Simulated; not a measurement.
# Li2AsPN4 (built on the sites of a database entry of LiPN2): relaxing the cell for a phonon run

Task: relax Li2AsPN4 (built on the sites of a database entry of LiPN2) tightly.

Method: DFT PBEsol, scalar-relativistic, plane waves, norm-conserving pseudopotentials.

The structure was built from a prototype and need not be the compound's stable phase.

### Step 1. The starting structure

Symmetry: I-4, No. 82, tetragonal system. The conventional cell has a = 4.643 Å, b = 4.643 Å, c = 7.224 Å, α = 90.00°, β = 90.00°, γ = 90.00°. Nearest to Li lie 4 N at 2.12 Å. Nearest to As lie 4 N at 1.67 Å. Nearest to P lie 4 N at 1.67 Å. Nearest to N lie 1 P at 1.67 Å and 1 As at 1.67 Å and 2 Li at 2.12 Å. Farther neighbours and most contacts between anions are not listed.

As a file:

```xyz
8
Lattice="-2.3215 2.3215 3.6120 2.3215 -2.3215 3.6120 2.3215 2.3215 -3.6120" Properties=species:S:1:pos:R:3 pbc="T T T"
Li    0.0000    0.0000    3.6120
Li    2.3215    0.0000    1.8060
As    0.0000    0.0000    0.0000
P     0.0000    2.3215    1.8060
N     0.7889    1.1608    0.9030
N    -1.1608    1.5327    2.7090
N     1.5327    1.1608    4.5150
N     3.4823    0.7889   -0.9030
```

### Step 2. Probe on a coarse mesh

A quick single point on a coarse mesh tells whether the cell has a gap and how far it is from rest, which sets the k mesh and smearing that follow.

Input file input.yaml:

```yaml
crystal:
  lattice:
    - [-2.32155, 2.32155, 3.61198]
    - [2.32155, -2.32155, 3.61198]
    - [2.32155, 2.32155, -3.61198]
  atoms:
    - { symbol: Li, position: [0.5, 0.5, 0.0] }
    - { symbol: Li, position: [0.25, 0.75, 0.5] }
    - { symbol: As, position: [0.0, 0.0, 0.0] }
    - { symbol: P, position: [0.75, 0.25, 0.5] }
    - { symbol: "N", position: [0.375, 0.2949, 0.4199] }
    - { symbol: "N", position: [0.7051, 0.125, 0.0801] }
    - { symbol: "N", position: [0.875, 0.9551, 0.5801] }
    - { symbol: "N", position: [0.0449, 0.625, 0.9199] }
kpoints:
  mp_grid: { grid: [6, 6, 6] }
hamiltonian:
  xc: pbesol
  pseudopotentials: { kind: nc }
scf:
  occupations: { method: gaussian, width: 0.1 }
output:
  forces: true
  stress: true
  eigenvalues: true
```

The run is started by

```
> dft run input.yaml --threads 8 --pin off --max-ram 14336MiB --backend cpu --events-out ev --progress --plain --runs-dir out
```

Numbers of over 12 decimals in the logs are rounded to 6 here.

The program printed:

```text
Engine: dft, x86_64-unknown-linux-gnu
Pseudopotentials: kind: nc
Pseudopotential: Li, nc, valence charge 3, recommended cutoff 1006.821291 eV (normal), Li.nc.paw (PseudoDojo's, or run here from an input of PseudoDojo's: the run reads no file of this project's for it)
[...]
k-point 0: bands = [... 19 lower, 6.1897, 6.6719, 6.6719, 7.0097, 11.4682, 13.0678, 16.1203, 16.1203, ... 2 higher]
  k-point 1: bands = [... 19 lower, 6.3717, 6.4712, 6.6781, 6.7980, 12.1364, 13.7134, 15.2206, 15.6892, ... 2 higher]
  k-point 2: bands = [... 19 lower, 6.3273, 6.4493, 6.9595, 7.1772, 13.3692, 14.0755, 15.1186, 15.3654, ... 2 higher]
  k-point 35: bands = [... 19 lower, 5.1515, 5.3177, 7.3523, 7.3523, 13.0727, 13.0727, 14.3576, 14.6800, ... 2 higher]
[key lines of the parts left out:]
SCF converged after 8 iterations
Free energy (F): -4588.824910 eV
Fermi energy:    9.542490 eV
P = ⅓ Tr σ = 15.3297 GPa (153.297 kbar)
```

It took 2.8 s on 8 threads of AMD EPYC 7R43, shared host; peak memory 0.82 GiB; 21 s of CPU time.

Numbers from this step:

```yaml
pressure: 15.33 GPa
gap_on_the_k_mesh: 3.855 eV
volume_per_atom: 9.734 Å³
direct_gap_on_mesh: 4.459 eV
```

The coarse mesh shows a gap of 3.86 eV and a pressure of 15.3 GPa.

### Step 3. Coarse relaxation

A rough relaxation comes first, because large forces or stress need no tight tolerances yet.

Changes to input.yaml since step 2:

```diff
@@ -25 +25,6 @@
   eigenvalues: true
+relax:
+  adjacent_minimum: "off"
+  f_tol: 0.05
+  max_steps: 80
+  cell: { stress_tol: 0.5 }
```

The program printed:

```text
[...]
Crystal: 8 atoms, lattice volume = 77.868 Å³
Basis set: ecut = 1142.878222 eV, 6879 PW (Γ), exchange–correlation on 108×108×108 points (8 copies of the dense FFT grid, shifted against one another)
Bands: 31, of which v1, the nominal top of the filled ones, is band 23 counted from 1 (22 counted from 0)
Symmetry: 4 space group operations
[...]
- [2.313923, 2.313923, -3.752107]
  atoms:
    - { symbol: Li, position: [0.5, 0.5, -1.8114989826074845e-18] }
    - { symbol: Li, position: [0.250000, 0.75, 0.5] }
    - { symbol: As, position: [0, 0, 0] }
    - { symbol: P, position: [0.75, 0.250000, 0.5] }
    - { symbol: N, position: [0.396179, 0.317698, 0.450899] }
    - { symbol: N, position: [0.682302, 0.133201, 0.078481] }
    - { symbol: N, position: [0.866799, 0.945280, 0.549101] }
    - { symbol: N, position: [0.054720, 0.603821, 0.921519] }
[key lines of the parts left out:]
SCF converged after 4 iterations
Free energy (F): -4589.829280 eV
Fermi energy:    9.006133 eV
P = ⅓ Tr σ = 0.1000 GPa (1.000 kbar)
```

Run time: 18 s. Hardware: 8 threads; peak memory 1 GiB; 2.3 min of CPU time.

Step by step:

| step | energy less that of the first step (eV) | largest force component (eV/Å) | pressure (GPa) | volume (Å³) |
| --- | --- | --- | --- | --- |
| 1 | 0.0000 | 3.5742 | 15.33 | 77.87 |
| 2 | -0.7561 | 1.5009 | 5.85 | 79.86 |
| 3 | -0.9766 | 0.3572 | 1.46 | 80.69 |
| 4 | -1.0009 | 0.1326 | 0.39 | 80.56 |
| 5 | -1.0033 | 0.0081 | 0.05 | 80.36 |
| 6* | -1.0044 | 0.0082 | 0.10 | 80.36 |

Relaxation steps marked * repeat the geometry before them on a plane-wave basis chosen anew for their cell, so energy and pressure can jump there.

The run keeps the 4 symmetry operations that it works with, so distortions that break them were not tested.

| conventional cell, symmetrised | before | after | change |
| --- | --- | --- | --- |
| a (Å) | 4.643 | 4.628 | -0.3 % |
| b (Å) | 4.643 | 4.628 | -0.3 % |
| c (Å) | 7.224 | 7.504 | +3.9 % |
| volume (Å³/atom) | 9.73 | 10.04 | +3.2 % |

The atoms that moved most (Å, as changes of fractional coordinates times the final cell):

| atom | dx | dy | dz | length |
| --- | --- | --- | --- | --- |
| N8 | -0.068 | 0.075 | -0.049 | 0.113 |
| N5 | 0.075 | 0.068 | 0.049 | 0.113 |
| N6 | 0.068 | -0.075 | -0.049 | 0.113 |
| N7 | -0.075 | -0.068 | 0.049 | 0.113 |

Final coordinates:

```xyz
8
Lattice="-2.3139 2.3139 3.7521 2.3139 -2.3139 3.7521 2.3139 2.3139 -3.7521" Properties=species:S:1:pos:R:3 pbc="T T T"
Li    0.0000    0.0000    3.7521
Li    2.3139    0.0000    1.8761
As    0.0000    0.0000    0.0000
P     0.0000    2.3139    1.8761
N     0.8617    1.2249    0.9867
N    -1.0890    1.4522    2.7654
N     1.4522    1.0890    4.7388
N     3.4029    0.8617   -0.9867
```

This step gave:

```yaml
pressure: 0.09998 GPa
gap_on_the_k_mesh: 3.697 eV
volume_per_atom: 10.04 Å³
direct_gap_on_mesh: 4.232 eV
```

In this step the volume went from 9.73 to 10.04 Å³/atom.

### Step 4. Bringing the structure to rest

Harmonic phonons are second derivatives at a point where the forces vanish, and they are wanted at zero stress, so atoms and cell are relaxed first.

Input file input.yaml:

```yaml
crystal:
  lattice:
    - [-2.3139228629, 2.3139228629, 3.752107473]
    - [2.3139228629, -2.3139228629, 3.752107473]
    - [2.3139228629, 2.3139228629, -3.752107473]
  atoms:
    - { symbol: Li, position: [0.5, 0.5, 0.0] }
    - { symbol: Li, position: [0.25, 0.75, 0.5] }
    - { symbol: As, position: [0.0, 0.0, 0.0] }
    - { symbol: P, position: [0.75, 0.25, 0.5] }
    - { symbol: "N", position: [0.396179223, 0.3176982065, 0.4508987993] }
    - { symbol: "N", position: [0.6823017935, 0.1332005927, 0.0784810165] }
    - { symbol: "N", position: [0.8667994073, 0.9452804237, 0.5491012007] }
    - { symbol: "N", position: [0.0547195763, 0.603820777, 0.9215189835] }
kpoints:
  mp_grid: { grid: [6, 6, 6] }
hamiltonian:
  xc: pbesol
  pseudopotentials: { kind: nc }
scf:
  occupations: { method: gaussian, width: 0.02 }
output:
  forces: true
  stress: true
  eigenvalues: true
  write_density: true
  write_potential: true
  elf: true
  volumetric_format: npy
relax:
  adjacent_minimum: "off"
  f_tol: 0.005
  max_steps: 80
  cell: { stress_tol: 0.05 }
```

The program printed:

```text
[...]
Crystal: 8 atoms, lattice volume = 80.359 Å³
Basis set: ecut = 1142.878222 eV, 7065 PW (Γ), exchange–correlation on 120×120×120 points (8 copies of the dense FFT grid, shifted against one another)
Bands: 31, of which v1, the nominal top of the filled ones, is band 23 counted from 1 (22 counted from 0)
[... 1 set-up line as in the run before ...]
[...]
k-points: 36 of 216 (time reversal used)
[...]
SCF iter   1: F=—  HF=-4593.890430 eV  |F-HF|=—  |Δ(HF+E_count)|=         —  Δρ=1.26e-1  dr2=1.30e1  ethr=3.10e-3  ⟨swp⟩=7.1  Hψ=5694  notcnv=0
[...]
SCF iter   8: F=-4589.829280 eV  HF=-4589.829280 eV  |F-HF|=1.65e-8  |Δ(HF+E_count)|=   8.18e-7  Δρ=8.02e-6  dr2=2.43e-8  ethr=2.17e-10  ⟨swp⟩=19.3  Hψ=10178  notcnv=0
SCF 1 converged in 8 iterations: F = -4589.829280 eV  dr2 = 2.43e-8
relax step   1: F+E_penalty+E_count = -4589.82927981 eV  Δ(F+E_penalty+E_count) = +0.000e0 eV  max|allowed force component| = 8.124e-3 eV/Å  Δτ_max = 0.0000 Å  P = +0.100 GPa  Ω = 80.359 Å³  (8 SCF iters, dr2 threshold 1.00e-7 eV, accepted)
Crystal: 8 atoms, lattice volume = 80.383 Å³
[...]
SCF iter   4: F=-4589.829327 eV  HF=-4589.829327 eV  |F-HF|=8.28e-11  |Δ(HF+E_count)|=   4.85e-9  Δρ=4.17e-6  dr2=5.59e-9  ethr=2.08e-10  ⟨swp⟩=10.7  Hψ=7442  notcnv=0
SCF 2 converged in 4 iterations: F = -4589.829327 eV  dr2 = 5.59e-9
relax step   2: F+E_penalty+E_count = -4589.82932680 eV  Δ(F+E_penalty+E_count) = -4.698e-5 eV  max|allowed force component| = 5.039e-3 eV/Å  Δτ_max = 0.0002 Å  P = +0.043 GPa  Ω = 80.383 Å³  energy of the carried Pulay correction = -2.365e-6 eV  (4 SCF iters, dr2 threshold 9.55e-8 eV, accepted)
Crystal: 8 atoms, lattice volume = 80.390 Å³
Basis set: ecut = 1142.878222 eV, 7081 PW (Γ), exchange–correlation on 120×120×120 points (8 copies of the dense FFT grid, shifted against one another)
[...]
SCF iter   5: F=-4589.829364 eV  HF=-4589.829364 eV  |F-HF|=1.95e-10  |Δ(HF+E_count)|=  9.62e-10  Δρ=2.71e-6  dr2=2.05e-9  ethr=6.40e-11  ⟨swp⟩=10.3  Hψ=7335  notcnv=0
SCF 3 converged in 5 iterations: F = -4589.829364 eV  dr2 = 2.05e-9
relax step   3: F+E_penalty+E_count = -4589.82936443 eV  Δ(F+E_penalty+E_count) = -3.764e-5 eV  max|allowed force component| = 9.527e-4 eV/Å  Δτ_max = 0.0006 Å  P = -0.005 GPa  Ω = 80.390 Å³  energy of the carried Pulay correction = -2.988e-6 eV  (5 SCF iters, dr2 threshold 2.94e-8 eV, accepted)
[...]
SCF iter   1: F=—  HF=-4589.829421 eV  |F-HF|=—  |Δ(HF+E_count)|=         —  Δρ=6.27e-6  dr2=1.75e-8  ethr=1.54e-6  ⟨swp⟩=3.1  Hψ=9114  notcnv=0
eigensolver tolerance schedule: the retry pair's looser diagonalisation over-reported the residual by 40343.82 of it (diagonalisation noise at an unbounded share of the residual, at the tolerance the schedule requests for it); recorded, not acted on — ethr = c·dr2/N_el stays at c = 1.0e-1
[...]
SCF iter   2: F=—  HF=-4589.829369 eV  |F-HF|=—  |Δ(HF+E_count)|=   5.22e-5  Δρ=5.05e-6  dr2=2.02e-8  ethr=3.81e-11  ⟨swp⟩=4.1  Hψ=3047  notcnv=0
[...]
SCF iter   5: F=-4589.829369 eV  HF=-4589.829369 eV  |F-HF|=2.82e-11  |Δ(HF+E_count)|=  2.73e-12  Δρ=1.80e-7  dr2=3.58e-11  ethr=1.00e-12  ⟨swp⟩=7.2  Hψ=5372  notcnv=0
SCF 4 converged in 5 iterations: F = -4589.829369 eV  dr2 = 3.58e-11
relax step   4: F+E_penalty+E_count = -4589.82936888 eV  Δ(F+E_penalty+E_count) = -4.446e-6 eV  max|allowed force component| = 9.547e-4 eV/Å  Δτ_max = 0.0000 Å  P = -0.005 GPa  Ω = 80.390 Å³  stress off target by 7.77e-3 GPa  SCF on the basis re-selected at this cell (its energy is not comparable with the rows above)  (5 SCF iters)
[...]
SCF converged after 5 iterations
Free energy (F): -4589.829369 eV
[...]
Internal energy: -4589.829369 eV  (E = F + TS)
E sigma→0 (E₀):  -4589.829369 eV
Fermi energy:    8.995062 eV
[...]
--- Forces (eV/Å), atoms counted from 1 ---
  atom   1  Li     0.00000000    -0.00000000     0.00000000
  atom   2  Li    -0.00000000     0.00000000     0.00000000
  atom   3  As    -0.00000000    -0.00000000     0.00000000
  atom   4  P     -0.00000000     0.00000000     0.00000000
  atom   5  N     -0.00085971     0.00095474     0.00008684
  atom   6  N      0.00095474     0.00085971    -0.00008684
  atom   7  N      0.00085971    -0.00095474     0.00008684
  atom   8  N     -0.00095474    -0.00085971    -0.00008684
  max |Σ_I F_I| component: 3.05e-16 eV/Å
--- Stress (GPa, compression-positive) ---
       -0.007771       0.000000      -0.000000
       -0.000000      -0.007771      -0.000000
       -0.000000      -0.000000      -0.000153
  P = ⅓ Tr σ = -0.0052 GPa (-0.052 kbar)
--- Band table (eV; the first three rows and the last of 36) ---
  k-point 0: bands = [... 19 lower, 5.7782, 6.3050, 6.3050, 6.6117, 10.8430, 11.5679, 15.0427, 15.0427, ... 4 higher]
  k-point 1: bands = [... 19 lower, 6.0550, 6.1044, 6.1981, 6.3776, 11.4919, 12.0480, 14.5010, 14.6687, ... 4 higher]
  k-point 2: bands = [... 19 lower, 5.8576, 6.2178, 6.5653, 6.7528, 12.0986, 12.7603, 14.1546, 14.5826, ... 4 higher]
  k-point 35: bands = [... 19 lower, 4.7225, 5.1387, 6.9086, 6.9086, 11.9877, 11.9877, 12.3484, 13.4010, ... 4 higher]
--- Relaxed structure (3 steps of the walk, 3 accepted, 1 SCFs on fresh bases) ---
[...]
cell:  # Å, volume = 80.3897 Å³
    - [-2.312122, 2.312122, 3.759402]
    - [2.312122, -2.312122, 3.759402]
    - [2.312122, 2.312122, -3.759402]
  atoms:
    - { symbol: Li, position: [0.500000, 0.500000, 0] }
    - { symbol: Li, position: [0.250000, 0.750000, 0.500000] }
    - { symbol: As, position: [2.168855842138054e-18, 8.674640844682891e-18, 0] }
    - { symbol: P, position: [0.750000, 0.250000, 0.500000] }
    - { symbol: N, position: [0.396164, 0.317855, 0.451035] }
    - { symbol: N, position: [0.682145, 0.133180, 0.078309] }
    - { symbol: N, position: [0.866820, 0.945129, 0.548965] }
    - { symbol: N, position: [0.054871, 0.603836, 0.921691] }
```

Run time: 13 s. Hardware: 8 threads; peak memory 1 GiB.

Step by step:

| step | energy less that of the first step (eV) | largest force component (eV/Å) | pressure (GPa) | volume (Å³) |
| --- | --- | --- | --- | --- |
| 1 | 0.0000 | 0.0081 | 0.10 | 80.36 |
| 2 | 0.0000 | 0.0050 | 0.04 | 80.38 |
| 3 | -0.0001 | 0.0010 | -0.01 | 80.39 |
| 4* | -0.0001 | 0.0010 | -0.01 | 80.39 |

Relaxation steps marked * repeat the geometry before them on a plane-wave basis chosen anew for their cell, so energy and pressure can jump there.

The run keeps the 4 symmetry operations that it works with, so distortions that break them were not tested.

| conventional cell, symmetrised | before | after | change |
| --- | --- | --- | --- |
| a (Å) | 4.628 | 4.624 | -0.1 % |
| b (Å) | 4.628 | 4.624 | -0.1 % |
| c (Å) | 7.504 | 7.519 | +0.2 % |
| volume (Å³/atom) | 10.04 | 10.05 | +0.0 % |

The relaxed structure:

```
Li As P N
1.0
    -2.31212    2.31212    3.75940
     2.31212   -2.31212    3.75940
     2.31212    2.31212   -3.75940
Li As P N
2 1 1 4
Direct
  0.50000 0.50000 0.00000
  0.25000 0.75000 0.50000
  0.00000 0.00000 0.00000
  0.75000 0.25000 0.50000
  0.39616 0.31786 0.45104
  0.68214 0.13318 0.07831
  0.86682 0.94513 0.54896
  0.05487 0.60384 0.92169
```

Numbers from this step:

| Item | Value |
| --- | --- |
| pressure | -0.005231 GPa |
| gap on the k-mesh | 3.696 eV |
| volume per atom | 10.05 Å³ |
| direct gap on mesh | 4.231 eV |

ELF in the ac plane of the conventional cell at fractional y = 0.000, with atoms of Li and As and P within 0.2 Å of it. It is the smooth field of the valence electrons, not physical close to the nuclei.

Ten even steps from '0' (0.02) to '9' (0.98), each cell a mean:
```
23243200124323
22465422345532
24566644566653
23457743676532
01245510365320
00124300143100
00123421342100
00234544554210
00245433455310
72033211233215
97001100011029
95000000000018
31010000001002
00111000001100
00010023001100
00000189500000
00110299700000
11221057301211
23332000012332
22321000012332
32221000001223
04121000012222
```
Columns run along a (4.6 Å), rows up along c (7.5 Å), edges of the conventional cell, whose origin can differ from the input's. Atoms in or near the plane, at fractional coordinates: Li at (0.00, 0.50), Li at (0.50, 0.25), As at (0.00, 0.00), P at (0.50, 0.75).

Electrostatic potential energy in the ac plane of the conventional cell at fractional y = 0.000, with atoms of Li and As and P within 0.2 Å of it. With pseudopotentials it is smooth inside the atoms' cores, unlike the true potential.

Ten even steps from '0' (-59 eV) to '9' (12 eV), each cell a mean:
```
01589999999730
35789999999864
78899888889887
99998643588999
99998400168999
99997300068999
99998510379999
99999866789999
99999998999999
78999999999987
46899999999985
57999999999986
88999999999998
99999999999999
99999988899999
99999865799999
99999854689999
99999876899999
89999998999998
56899999999876
13689999999852
01589999999730
```
Columns run along a (4.6 Å; values clipped at the 3rd and 97th percentile), rows up along c (7.5 Å), edges of the conventional cell, whose origin can differ from the input's. Atoms in or near the plane, at fractional coordinates: Li at (0.00, 0.50), Li at (0.50, 0.25), As at (0.00, 0.00), P at (0.50, 0.75).

Valence density in the ac plane of the conventional cell at fractional y = 0.000, with atoms of Li and As and P within 0.2 Å of it. It is the smooth field of the valence electrons, not physical close to the nuclei.

Ten steps, logarithmic in the rise over the least value, from '0' (0 e/Å³) to '9' (13 e/Å³), each cell a mean:
```
99432110112379
75433221223347
33333333333333
12234433443321
01123422343210
00123310332100
00113333332100
00112333332100
00112222222100
52111111111114
95100000000028
84000000000027
21000000000002
00000000000000
00000022100000
00000278400000
00000289510000
11110146201111
22211000001122
43211000001234
97321000001259
79521000012379
```
Columns run along a (4.6 Å), rows up along c (7.5 Å), edges of the conventional cell, whose origin can differ from the input's. Atoms in or near the plane, at fractional coordinates: Li at (0.00, 0.50), Li at (0.50, 0.25), As at (0.00, 0.00), P at (0.50, 0.75).

In this step the volume went from 10.04 to 10.05 Å³/atom.

### Step 5. Relaxing to small forces for the phonons

Phonons need a cell at rest on their own settings, so the relaxation is repeated with tight tolerances on forces and stress, using the mesh and the filling of the phonon run that follows.

Input file input.yaml:

```yaml
crystal:
  lattice:
    - [-2.3121223316, 2.3121223316, 3.759402122]
    - [2.3121223316, -2.3121223316, 3.759402122]
    - [2.3121223316, 2.3121223316, -3.759402122]
  atoms:
    - { symbol: Li, position: [0.5, 0.5, 0.0] }
    - { symbol: Li, position: [0.25, 0.75, 0.5] }
    - { symbol: As, position: [0.0, 0.0, 0.0] }
    - { symbol: P, position: [0.75, 0.25, 0.5] }
    - { symbol: "N", position: [0.3961643993, 0.317855044, 0.4510353066] }
    - { symbol: "N", position: [0.682144956, 0.1331802626, 0.0783093554] }
    - { symbol: "N", position: [0.8668197374, 0.9451290928, 0.5489646934] }
    - { symbol: "N", position: [0.0548709072, 0.6038356007, 0.9216906446] }
kpoints:
  mp_grid: { grid: [8, 8, 8] }
hamiltonian:
  xc: pbesol
  pseudopotentials: { kind: nc }
scf:
  occupations: { method: fixed }
output:
  forces: true
  stress: true
  eigenvalues: true
relax:
  adjacent_minimum: "off"
  f_tol: 0.001
  max_steps: 60
  cell: { stress_tol: 0.01 }
```

The program printed:

```text
[...]
Crystal: 8 atoms, lattice volume = 80.390 Å³
Basis set: ecut = 1142.878222 eV, 7081 PW (Γ), exchange–correlation on 120×120×120 points (8 copies of the dense FFT grid, shifted against one another)
Bands: 31, of which v1, the nominal top of the filled ones, is band 23 counted from 1 (22 counted from 0)
[... 1 set-up line as in the run before ...]
[...]
- { symbol: Li, position: [0.25, 0.750000, 0.500000] }
    - { symbol: As, position: [4.77048955893622e-18, -1.387778780781446e-17, 0.0] }
    - { symbol: P, position: [0.750000, 0.25, 0.500000] }
    - { symbol: N, position: [0.396164, 0.317855043975, 0.451035] }
    - { symbol: N, position: [0.682145, 0.133180, 0.078309] }
    - { symbol: N, position: [0.866820, 0.945129092775, 0.548964693425] }
    - { symbol: N, position: [0.054871, 0.60383560065, 0.921690644625] }
[key lines of the parts left out:]
SCF converged after 5 iterations
Free energy (F): -4589.829370 eV
Fermi energy:    7.146944 eV
P = ⅓ Tr σ = -0.0052 GPa (-0.052 kbar)
```

Wall time 15 s (8 threads); peak memory 1.2 GiB.

Little changed from the start: no atom moved by 0.005 Å and no cell edge by 0.1 %.

Numbers from this step:

```yaml
pressure: -0.005203 GPa
```

The largest force component left is 0.95 meV/Å and the pressure is -0.005 GPa, within the tolerances set. The cell now holds 10.05 Å³/atom.

### Step 6. Results

```json
{
 "space group after relaxation (within 0.01 Å)": "I-4",
 "lattice constant a": "4.624 Å",
 "lattice constant b": "4.624 Å",
 "lattice constant c": "7.519 Å",
 "volume per atom": "10.0 Å³",
 "gap on the k-mesh": "3.70 eV"
}
```

The largest force component left is 0.95 meV/Å and the pressure is -0.005 GPa, within the tolerances set. The cell now holds 10.05 Å³/atom. The relaxation keeps the symmetry of its start, so it says nothing on stability against lower symmetry. The starting cell was built on a prototype and not taken from a measurement, so the phase need not exist.

[Logs are printed without paths, hosts, clocks, repeated set-up lines and the standing remarks that a program may print on its own settings, such as how far it seeks lower states.]

[Hosts, paths, dates, database ids (printed as entryN), source tags and the programs' standing remarks are cut or masked in the printed files.]
